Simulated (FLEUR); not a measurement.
**Anisotropy of 3 ML Co on Ir(111), 3 substrate layers with FLEUR**

Wanted: anisotropy for 3 ML Co on Ir(111), 3 substrate layers, with the cost of each step.

Method: PBE; all-electron FLAPW film, Dirac cores, scalar-relativistic bands, in FLEUR MaX-R8.1.

### 1. Set-up

The cell holds 6 atoms: 3 Ir and 3 Co. Cell: a = 2.715 Å, b = 2.715 Å, c = 24.412 Å, α = 90.0°, β = 90.0°, γ = 120.0°. Pseudomorphic film, hard-sphere layer spacings, unrelaxed. Vacuum lies along c.

Coordinates:

```
Ir Co
1.0
     2.71460    0.00000    0.00000
    -1.35730    2.35091    0.00000
     0.00000    0.00000   24.41192
Ir Co
3 3
Direct
  0.00000 0.00000 0.28675
  0.66667 0.33333 0.37754
  0.33333 0.66667 0.46833
  0.00000 0.00000 0.55368
  0.66667 0.33333 0.63347
  0.33333 0.66667 0.71325
```

### 2. Reference state

The force theorems are single passes in this state's potential, so it has to be converged first.

No symmetry is used, so that later steps may turn the spins freely; k and −k are joined. FLEUR takes the sheet as a true film: the images along c are dropped, heights are typed in bohr, and the vacuum on both sides is semi-infinite. inpgen writes inp.xml from crystal.txt; cutoffs, mixing, functional, smearing and local orbitals are then set in the file. The k list scf (kpts.xml, not shown) is a Γ-centred 10×10×1 mesh; where the ranks do not divide the number of points, some are split in two of half the weight.

inp.xml

```
<?xml version="1.0" encoding="UTF-8" standalone="no"?>
<fleurInput fleurInputVersion="0.39">
   <comment>
      CoIr
   </comment>
   <calculationSetup>
      <cutoffs Kmax="3.66" Gmax="11.0" GmaxXC="11.0" numbands="0"/>
      <scfLoop itmax="150" minDistance="0.00002" maxIterBroyd="15" imix="Anderson" alpha="0.03" precondParam="0.0" spinf="2.0" sdNocoIR="T"/>
      <coreElectrons ctail="F" frcor="F" kcrel="0" coretail_lmax="0"/>
      <xcFunctional name="pbe" relativisticCorrections="F"/>
      <magnetism jspins="2" l_noco="F" l_ss="F">
         <qss>0.0 0.0 0.0</qss>
         <mtNocoParams l_mperp="F" l_mtNocoPot="F" l_relaxSQA="F" mag_mixing_scheme="0" mix_RelaxWeightOffD="1.0" l_constrained="F" mix_constr="1.0"/>
         <sourceFreeMag l_sourceFree="F" l_scaleMag="F" mag_scale="1.0"/>
      </magnetism>
      <soc l_soc="F" theta="0.0" phi="0.0" spav="F"/>
      <expertModes spex="0" secvar="F"/>
      <geometryOptimization l_f="F" forcealpha="1.0" forcemix="BFGS" epsdisp="0.00001" epsforce="0.00001"/>
      <ldaU l_linMix="F" mixParam="0.05" spinf="1.0"/>
   </calculationSetup>
   <cell>
      <bzIntegration valenceElectrons="96.0" mode="hist" fermiSmearingEnergy="0.00183747">
         <kPointListSelection listName="scf"/>
         <xi:include xmlns:xi="http://www.w3.org/2001/XInclude" href="kpts.xml"> </xi:include>
      </bzIntegration>
      <xi:include xmlns:xi="http://www.w3.org/2001/XInclude" href="sym.xml"> </xi:include>
      <filmLattice scale="1.0" dVac="25.36" dTilda="27.86">
         <bravaisMatrixFilm>
            <row-1>    5.1298510166768621    -0.0000001111158961</row-1>
            <row-2>   -2.5649254121041283     4.4425813536382073</row-2>
         </bravaisMatrixFilm>
         <vacuumEnergyParameters vacuum="1" spinUp="-.25" spinDown="-.25"/>
         <vacuumEnergyParameters vacuum="2" spinUp="-.25" spinDown="-.25"/>
      </filmLattice>
   </cell>
   <atomSpecies>
      <species name="Iridium (Ir)" element="Ir" atomicNumber="77">
         <mtSphere radius="2.44" gridPoints="807" logIncrement="0.017"/>
         <atomicCutoffs lmax="10" lnonsphr="8"/>
         <electronConfig flipSpins="F">
            <coreConfig>(1s1/2) (2s1/2) (2p1/2) (2p3/2) (3s1/2) (3p1/2) (3p3/2) (4s1/2) (3d3/2) (3d5/2) (4p1/2) (4p3/2) (5s1/2) (4d3/2) (4d5/2) (4f5/2) (4f7/2)</coreConfig>
            <valenceConfig>(5p1/2) (5p3/2) (6s1/2) (5d3/2) (5d5/2)</valenceConfig>
            <stateOccupation state="(5d3/2)" spinUp="1.400000" spinDown="1.400000"/>
            <stateOccupation state="(5d5/2)" spinUp="2.100000" spinDown="2.100000"/>
         </electronConfig>
         <energyParameters s="6" p="6" d="5" f="5"/>
         <lo type="SCLO" l="1" n="5" eDeriv="0"/>
      </species>
      <species name="Cobalt (Co2.000" element="Co" atomicNumber="27">
         <mtSphere radius="2.24" gridPoints="741" logIncrement="0.016"/>
         <atomicCutoffs lmax="8" lnonsphr="6"/>
         <electronConfig flipSpins="F">
            <coreConfig>(1s1/2) (2s1/2) (2p1/2) (2p3/2)</coreConfig>
            <valenceConfig>(3s1/2) (3p1/2) (3p3/2) (4s1/2) (3d3/2) (3d5/2)</valenceConfig>
            <stateOccupation state="(3d3/2)" spinUp="1.5" spinDown="1.3"/>
            <stateOccupation state="(3d5/2)" spinUp="3.0" spinDown="1.2"/>
         </electronConfig>
         <energyParameters s="4" p="4" d="3" f="4"/>
         <lo type="SCLO" l="0" n="3" eDeriv="0"/>
         <lo type="SCLO" l="1" n="3" eDeriv="0"/>
      </species>
   </atomSpecies>
   <atomGroups>
      <atomGroup species="Iridium (Ir)">
         <filmPos label="                   1">.0000000000 .0000000000 -9.8378477859</filmPos>
         <force calculate="T" relaxXYZ="TTT"/>
         <nocoParams  alpha="0.0" beta="0.0"/>
      </atomGroup>
      <atomGroup species="Iridium (Ir)">
         <filmPos label="                   2">-1.000/3.000 1.000/3.000 -5.6494448121</filmPos>
         <force calculate="T" relaxXYZ="TTT"/>
         <nocoParams  alpha="0.0" beta="0.0"/>
      </atomGroup>
      <atomGroup species="Iridium (Ir)">
         <filmPos label="                   3">1.000/3.000 -1.000/3.000 -1.4610418383</filmPos>
         <force calculate="T" relaxXYZ="TTT"/>
         <nocoParams  alpha="0.0" beta="0.0"/>
      </atomGroup>
      <atomGroup species="Cobalt (Co2.000">
         <filmPos label="                   4">.0000000000 .0000000000 2.4764961323</filmPos>
         <force calculate="T" relaxXYZ="TTT"/>
         <nocoParams  alpha="0.0" beta="0.0"/>
      </atomGroup>
      <atomGroup species="Cobalt (Co2.000">
         <filmPos label="                   5">-1.000/3.000 1.000/3.000 6.1571719591</filmPos>
         <force calculate="T" relaxXYZ="TTT"/>
         <nocoParams  alpha="0.0" beta="0.0"/>
      </atomGroup>
      <atomGroup species="Cobalt (Co2.000">
         <filmPos label="                   6">1.000/3.000 -1.000/3.000 9.8378477859</filmPos>
         <force calculate="T" relaxXYZ="TTT"/>
         <nocoParams  alpha="0.0" beta="0.0"/>
      </atomGroup>
   </atomGroups>
   <output dos="F" band="F" slice="F">
      <bandDOS minEnergy="-.5*Htr" maxEnergy="0.5*Htr" sigma="0.015" storeEVData="T"/>
      <plotting iplot="0" polar="F">
         <plot TwoD="T" vec1="  1.0  0.0  0.0" vec2="  0.0  1.0  0.0" vec3="  0.0  0.0  1.0" zero="  0.0  0.0 -0.5" file="plot"/>
      </plotting>
      <moessbauerParams electricFieldGradient="F" isomerShift="F" coreHyperfine="F" valenceHyperfine="F"/>
   </output>
</fleurInput>
```

crystal.txt

```
CoIr
&input film=T cartesian=F /
2.71460025339  -0.00000005880  0.00000000000
-1.35730007577  2.35091280996  0.00000000000
0.00000000000  0.00000000000  1.00000000000
1.8897261246
1.0 1.0 1.0

6
77 0.00000000000  0.00000000000  -9.83784778588
77 0.66666666667  0.33333333333  -5.64944481209
77 0.33333333333  0.66666666667  -1.46104183830
27 0.00000000000  0.00000000000  2.47649613228 : 2.000
27 0.66666666667  0.33333333333  6.15717195908 : 2.000
27 0.33333333333  0.66666666667  9.83784778588 : 2.000

&kpt div1=10 div2=10 div3=1 gamma=T /
```

Started as:

```bash
$ OMP_NUM_THREADS=1 inpgen -f crystal.txt -nosym -noco > inpgen.log  # inp.xml is then edited as shown
$ OMP_NUM_THREADS=1 mpirun -n 8 fleur_MPI > fleur.log
```

The log of the run:

```text
Welcome to FLEUR        (www.flapw.de)
      MaX-Release 8.1          (www.max-centre.eu)

 ========== k-point set info ==========
 Selected k-point list: scf
 k-point list type: mesh
 0 x 0 x 0
 Number of k points: 56

 ------------Calculation Setup---------------------------
 Number of MPI-tasks      :            8
 Number of PE/node        :            8
 Number of OMP-threads    :            1
 k-points in parallel     :            8
 pe's per k-point         :            1
 No of k-point loops      :            7
 Eigenvalue solver        :       lapack
 Number of basis functions:          571
 Approximate size of matrices (H+S) per k-point:         0.010 GB
 --------------------------------------------------------
 Iteration:     1   Distance:      34.98055274 me/bohr^3
 Iteration:     2   Distance:      59.40083869 me/bohr^3
 Iteration:     3   Distance:      48.63630144 me/bohr^3
 Iteration:     4   Distance:      35.36153939 me/bohr^3
 Iteration:     5   Distance:      29.82612457 me/bohr^3
 Iteration:     6   Distance:      23.27482251 me/bohr^3
 Iteration:     7   Distance:      22.07524380 me/bohr^3
 Iteration:     8   Distance:      12.09426136 me/bohr^3
 Iteration:     9   Distance:      12.10796889 me/bohr^3
 Iteration:    10   Distance:       7.94630518 me/bohr^3
[... 55 iterations left out ...]
 Iteration:    66   Distance:       0.00031850 me/bohr^3
 Iteration:    67   Distance:       0.00016445 me/bohr^3
 Iteration:    68   Distance:       0.00019050 me/bohr^3
 Iteration:    69   Distance:       0.00003639 me/bohr^3
 Iteration:    70   Distance:       0.00002455 me/bohr^3
 Iteration:    71   Distance:       0.00002170 me/bohr^3
 Iteration:    72   Distance:       0.00007186 me/bohr^3
 Iteration:    73   Distance:       0.00002210 me/bohr^3
 Iteration:    74   Distance:       0.00002023 me/bohr^3
 Iteration:    75   Distance:       0.00001663 me/bohr^3

 ********************************************************************
 Run finished successfully
 Stop message:
   all done
 ********************************************************************

--- out.xml (last complete iteration) ---
<iteration numberForCurrentRun="   75" overallNumber="   75">
         [... left out ...]
         <bandgap value="0.0000000000" units="eV"/>
         <sumValenceSingleParticleEnergies value="-114.4777286488" units="Htr"/>
         <FermiEnergy value="-0.1691729646" units="Htr"/>
         <valenceDensity>
            <mtCharges spin="1">
               <mtCharge atomType="1" total="6.5432837" s="0.2343800" p="3.1486692" d="3.1269492" f="0.0257813"/>
               <mtCharge atomType="2" total="6.6135754" s="0.2321093" p="3.1924755" d="3.1393739" f="0.0392874"/>
               <mtCharge atomType="3" total="6.6907197" s="0.2384724" p="3.1866341" d="3.2227731" f="0.0336060"/>
               <mtCharge atomType="4" total="8.7488045" s="1.1790955" p="3.1553350" d="4.4010369" f="0.0103802"/>
               <mtCharge atomType="5" total="8.7995840" s="1.1788545" p="3.1361340" d="4.4736214" f="0.0084472"/>
               <mtCharge atomType="6" total="8.7675579" s="1.1751472" p="3.0940257" d="4.4915759" f="0.0052195"/>
            </mtCharges>
            <mtCharges spin="2">
               <mtCharge atomType="1" total="6.6269493" s="0.2359324" p="3.1484378" d="3.2089364" f="0.0260699"/>
               <mtCharge atomType="2" total="6.6865034" s="0.2336802" p="3.1920989" d="3.2115226" f="0.0389026"/>
               <mtCharge atomType="3" total="6.6046335" s="0.2414419" p="3.1924071" d="3.1277847" f="0.0339254"/>
               <mtCharge atomType="4" total="7.0279751" s="1.1800773" p="3.1719470" d="2.6629456" f="0.0102118"/>
               <mtCharge atomType="5" total="6.9408949" s="1.1842381" p="3.1720020" d="2.5739643" f="0.0084341"/>
               <mtCharge atomType="6" total="6.8659809" s="1.1781585" p="3.1209727" d="2.5600908" f="0.0053898"/>
            </mtCharges>
            <spinDependentCharge spin="1" total="50.5895100" interstitial="4.3228626" mtSpheres="46.1635252" vacuum1="0.0395192" vacuum2="0.0636031"/>
            <spinDependentCharge spin="2" total="45.4104903" interstitial="4.5493004" mtSpheres="40.7529370" vacuum1="0.0409438" vacuum2="0.0673091"/>
            <totalCharge value="96.0000002866"/>
         </valenceDensity>
         [... left out ...]
         <allElectronCharges>
            <spinDependentCharge spin="1" total="158.5895100" interstitial="4.3265476" mtSpheres="154.1598401" vacuum1="0.0395192" vacuum2="0.0636031"/>
            <spinDependentCharge spin="2" total="153.4104903" interstitial="4.5529882" mtSpheres="148.7492492" vacuum1="0.0409438" vacuum2="0.0673091"/>
            <totalCharge value="312.0000003216"/>
         </allElectronCharges>
         <magneticMomentsInMTSpheres units="muBohr">
            <globalMagMoment atomType="1" vec="0.00000   0.00000  -0.08366"/>
            <localMagMoment atomType="1" vec="0.00000   0.00000  -0.08366"/>
            <globalMagMoment atomType="2" vec="0.00000   0.00000  -0.07293"/>
            <localMagMoment atomType="2" vec="0.00000   0.00000  -0.07293"/>
            <globalMagMoment atomType="3" vec="0.00000   0.00000   0.08609"/>
            <localMagMoment atomType="3" vec="0.00000   0.00000   0.08609"/>
            <globalMagMoment atomType="4" vec="0.00000   0.00000   1.72083"/>
            <localMagMoment atomType="4" vec="0.00000   0.00000   1.72083"/>
            <globalMagMoment atomType="5" vec="0.00000   0.00000   1.85869"/>
            <localMagMoment atomType="5" vec="0.00000   0.00000   1.85869"/>
            <globalMagMoment atomType="6" vec="0.00000   0.00000   1.90158"/>
            <localMagMoment atomType="6" vec="0.00000   0.00000   1.90158"/>
         </magneticMomentsInMTSpheres>
         <moessbauerParams unitsHFF="kG" unitsIS="e/bohr^3" unitsEFG="Htr/bohr^2">
         </moessbauerParams>
         <totalEnergy value="   -57754.7731180640" units="Htr">
            <sumOfEigenvalues value="   -35462.4727968386">
               <coreElectrons value="-35347.9950681898"/>
               <valenceElectrons value="-114.4777286488"/>
            </sumOfEigenvalues>
            <densityCoulombPotentialIntegral value="-99166.6597606136"/>
            <densityEffectivePotentialIntegral value="-100769.9025815583"/>
            <chargeDenXCDenIntegral value="-1226.5252387025"/>
            <FockExchangeEnergyValence value="0.0000000000"/>
            <FockExchangeEnergyCore value="0.0000000000"/>
            <atomTypeDependentContributions atomType="1">
               <electronNucleiInteractionDifferentMTs value="22392.6742313870"/>
               <MadelungTerm value="-20.5001189876"/>
            </atomTypeDependentContributions>
            <atomTypeDependentContributions atomType="2">
               <electronNucleiInteractionDifferentMTs value="22395.0416342179"/>
               <MadelungTerm value="-17.2994621428"/>
            </atomTypeDependentContributions>
            <atomTypeDependentContributions atomType="3">
               <electronNucleiInteractionDifferentMTs value="22394.9516737537"/>
               <MadelungTerm value="-17.7500844892"/>
            </atomTypeDependentContributions>
            <atomTypeDependentContributions atomType="4">
               <electronNucleiInteractionDifferentMTs value="1666.5740368683"/>
               <MadelungTerm value="-4.7951238280"/>
            </atomTypeDependentContributions>
            <atomTypeDependentContributions atomType="5">
               <electronNucleiInteractionDifferentMTs value="1666.2974153321"/>
               <MadelungTerm value="-5.0348084404"/>
            </atomTypeDependentContributions>
            <atomTypeDependentContributions atomType="6">
               <electronNucleiInteractionDifferentMTs value="1665.6604314216"/>
               <MadelungTerm value="-5.7687629060"/>
            </atomTypeDependentContributions>
            <tkbTimesEntropy value="0.0022460499"/>
            <freeEnergy value="-57754.7753641139"/>
            <extrapolationTo0K value="-57754.7742410890"/>
         </totalEnergy>
         <densityConvergence units="me/bohr^3">
            <chargeDensity spin="1" distance="0.0000110923"/>
            <chargeDensity spin="2" distance="0.0000095957"/>
            <overallChargeDensity distance="0.0000124025"/>
            <spinDensity distance="0.0000166257"/>
         </densityConvergence>
      </iteration>
```

It took 9.9 min on 8 MPI ranks of Arm Neoverse V2, shared host; peak memory 2.2 GiB.

Spin moment in the muffin-tin sphere by atom:

```
atom  spin moment in the muffin-tin sphere (μB)
 Ir1                                      -0.08
 Ir2                                      -0.07
 Ir3                                       0.09
 Co4                                       1.72
 Co5                                       1.86
 Co6                                       1.90
```

Numbers from this step:

- free energy: -1571587.5000 eV
- program's band gap on this mesh (in a metal only a level spacing): 0 eV
- magnetization: 5.179 μB
- final state: ferromagnetic, with opposed induced moments

After 75 cycles the largest moment stands at 1.90 μB.

### 3. Anisotropy by the force theorem, rung 1

Anisotropy is a small difference, so it is taken from sums over occupied states at a frozen potential, where most errors cancel.

One pass with spin–orbit coupling for each direction, from the saved density. The k list mae (kpts.xml, not shown) is a Γ-centred 17×17×1 mesh.

inp.xml: that of step 2 with these lines changed.

```diff
@@ -6,4 +6,4 @@
    <calculationSetup>
-      <cutoffs Kmax="3.66" Gmax="11.0" GmaxXC="11.0" numbands="0"/>
-      <scfLoop itmax="150" minDistance="0.00002" maxIterBroyd="15" imix="Anderson" alpha="0.03" precondParam="0.0" spinf="2.0" sdNocoIR="T"/>
+      <cutoffs Kmax="3.66" Gmax="11.0" GmaxXC="11.0" numbands="192"/>
+      <scfLoop itmax="1" minDistance="0.00002" maxIterBroyd="15" imix="Anderson" alpha="0.03" precondParam="0.0" spinf="2.0" sdNocoIR="T"/>
       <coreElectrons ctail="F" frcor="F" kcrel="0" coretail_lmax="0"/>
@@ -15,3 +15,3 @@
       </magnetism>
-      <soc l_soc="F" theta="0.0" phi="0.0" spav="F"/>
+      <soc l_soc="T" theta="0.0" phi="0.0" spav="F"/>
       <expertModes spex="0" secvar="F"/>
@@ -22,3 +22,3 @@
       <bzIntegration valenceElectrons="96.0" mode="hist" fermiSmearingEnergy="0.00183747">
-         <kPointListSelection listName="scf"/>
+         <kPointListSelection listName="mae"/>
          <xi:include xmlns:xi="http://www.w3.org/2001/XInclude" href="kpts.xml"> </xi:include>
@@ -101,2 +101,5 @@
    </output>
+   <forceTheorem>
+      <MAE theta="0.0 1.5707963 1.5707963" phi="0.0 0.0 1.5707963"/>
+   </forceTheorem>
 </fleurInput>
```

Started as:

```bash
$ OMP_NUM_THREADS=1 mpirun -n 8 fleur_MPI -warn_only > fleur.log
```

The log of the run:

```text
[banner, memory and clock lines left out]
Welcome to FLEUR        (www.flapw.de)
      MaX-Release 8.1          (www.max-centre.eu)

 ========== k-point set info ==========
 Selected k-point list: mae
 k-point list type: mesh
 0 x 0 x 0
 Number of k points: 296

 [... set-up left out ...]
 ********************************************************************
 Run finished successfully
 Stop message:
   Forcetheorem MAE
 ********************************************************************

--- out.xml (force theorem) ---
<Forcetheorem_MAE Angles="3" units="Htr">
            <Angle theta="0.0000000" phi="0.0000000" ev-sum="-114.601174712"/>
            <Angle theta="1.5707963" phi="0.0000000" ev-sum="-114.601135188"/>
            <Angle theta="1.5707963" phi="1.5707963" ev-sum="-114.601135102"/>
         </Forcetheorem_MAE>
```

Run time: 3.1 min. Hardware: 8 MPI ranks; peak memory 3.5 GiB; 24 min of CPU time.

Anisotropy energies, by row:

```
axis  x  y  z  band energy less the first axis' (meV a cell)
   z  0  0  1                                              0
   x  1  0  0                                          1.075
   y  0  1  0                                          1.078
```

Shape anisotropy is not in these numbers.

### 4. Anisotropy by the force theorem, rung 2

A second rung shows how far the first can be trusted.

The k list mae (kpts.xml, not shown) is a Γ-centred 27×27×1 mesh.

inp.xml is that of step 3.

The log of the run:

```text
[banner, memory and clock lines left out]
Welcome to FLEUR        (www.flapw.de)
      MaX-Release 8.1          (www.max-centre.eu)

 ========== k-point set info ==========
 Selected k-point list: mae
 k-point list type: mesh
 0 x 0 x 0
 Number of k points: 736

 [... set-up left out ...]
 ********************************************************************
 Run finished successfully
 Stop message:
   Forcetheorem MAE
 ********************************************************************

--- out.xml (force theorem) ---
<Forcetheorem_MAE Angles="3" units="Htr">
            <Angle theta="0.0000000" phi="0.0000000" ev-sum="-114.601108321"/>
            <Angle theta="1.5707963" phi="0.0000000" ev-sum="-114.601075769"/>
            <Angle theta="1.5707963" phi="1.5707963" ev-sum="-114.601075743"/>
         </Forcetheorem_MAE>
```

Elapsed: 7.4 min, on 8 MPI ranks; peak memory 6.5 GiB; 59 min of CPU time.

Anisotropy energies, by row:

```
axis  x  y  z  band energy less the first axis' (meV a cell)
   z  0  0  1                                              0
   x  1  0  0                                         0.8858
   y  0  1  0                                         0.8865
```

[end of part 1 of 2]

[Logs and program files are shortened in this print: banners, set-up blocks, solver, clock and traceback lines can be left out without a mark of their own.]

[Logs are printed without paths, hosts, clocks, repeated set-up lines and the standing remarks that a program may print on its own settings, such as how far it seeks lower states.]

[Hosts, paths, dates, database ids (printed as entryN), source tags and the programs' standing remarks are cut or masked in the printed files.]

[Where a cell is said to come from a database of computed structures, the database is the Materials Project.]
